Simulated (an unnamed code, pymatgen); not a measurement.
# What cell gives these lines?

Radiation: X-rays of λ = 0.6887 Å. One phase. It contains Sr, Cl, S and Na. Its calculated density is 2.90 g/cm³.

Calculated pattern (pymatgen): kinematic powder X-ray diffraction, neutral independent atoms without anomalous dispersion, Lorentz-polarisation factor of an unpolarised beam without monochromator, isotropic B of 0.49 Å² (Sr), 0.53 Å² (Cl), 0.53 Å² (S) and 0.64 Å² (Na). Listed are lines of intensity 2 or more between 0° and 30°, the first 28.

```tsv
2θ (°)	I
3.922	29.6
9.609	38.4
11.778	87.1
11.784	3.3
12.413	15.5
14.703	100.0
14.707	3.6
17.148	13.8
17.590	53.1
18.028	2.9
18.039	41.4
19.702	2.8
20.080	12.8
20.090	15.4
21.221	33.0
21.224	3.6
23.004	2.0
23.353	3.6
23.695	8.7
24.975	17.7
25.299	29.5
25.309	3.0
26.530	4.6
26.816	2.8
26.833	2.2
27.695	7.1
27.980	3.4
29.103	23.3
```

Find the lattice, the cell and the symmetry.

The lines index on tetragonal axes, where 1/d² = (h² + k²)/a² + l²/c². Least squares over the listed lines gives 1/a² = 0.049288 and 1/c² = 0.009874 Å⁻².

```
2θ (°)  1/d² obs  hkl  1/d² calc
 3.922   0.00988  001    0.00987
 9.609   0.05916  101    0.05916
11.778   0.08878  102    0.08878
11.784   0.08887  003    0.08887
12.413   0.09857  110    0.09858
14.703   0.13808  112    0.13807
14.707   0.13815  103    0.13815
17.148   0.18745  113    0.18744
17.590   0.19716  200    0.19715
18.028   0.20702  201    0.20702
18.039   0.20727  104    0.20727
19.702   0.24685  005    0.24685
20.080   0.25631  211    0.25631
20.090   0.25657  114    0.25656
21.221   0.28593  212    0.28593
21.224   0.28601  203    0.28602
23.004   0.33532  213    0.33530
23.353   0.34543  115    0.34543
```

(The table shows the first 18 lines; the rest index alike.) Cell: a = 4.5043 Å, c = 10.0636 Å; volume 204.2 Å³.

In the true structure no condition holds for general hkl: the lattice is primitive. Further conditions: hk0: h+k=2n (conditions on zones mark glide planes, those on rows screw axes). Absences alone leave P4/n and P4/nmm; intensities must choose among them.

The cell's mass is ρV/1.6605 = 356 u, which 2 × NaSrSCl (178.13 u each) matches.

The structure behind the pattern is NaSrSCl in P4/nmm (no. 129, origin choice 1):

| site | atom | x | y | z |
| --- | --- | --- | --- | --- |
| 2c | Sr | 1/2 | 0 | 0.1829 |
| 2a | Cl | 0 | 0 | 0 |
| 2c | S | 1/2 | 0 | 0.6678 |
| 2b | Na | 0 | 0 | 1/2 |

The structure is made up (other elements in a known structure type) and was relaxed with DFT (PBE) in that symmetry; it need not be stable.

Run times and hardware (NaSrSCl), all on 4 threads of Arm Neoverse V1, shared host:

| program | run | level | atoms | k-mesh | cutoff | wall time |
| --- | --- | --- | --- | --- | --- | --- |
| pymatgen | X-ray powder pattern | – | – | – | – | 1.4 s |
| unnamed code | cell relaxation | PBE | 8 | 6×6×3 | 420 eV | 15 s |

[Logs are printed without paths, hosts, clocks, repeated set-up lines and the standing remarks that a program may print on its own settings, such as how far it seeks lower states.]

[A formula made up here can match a known compound.]
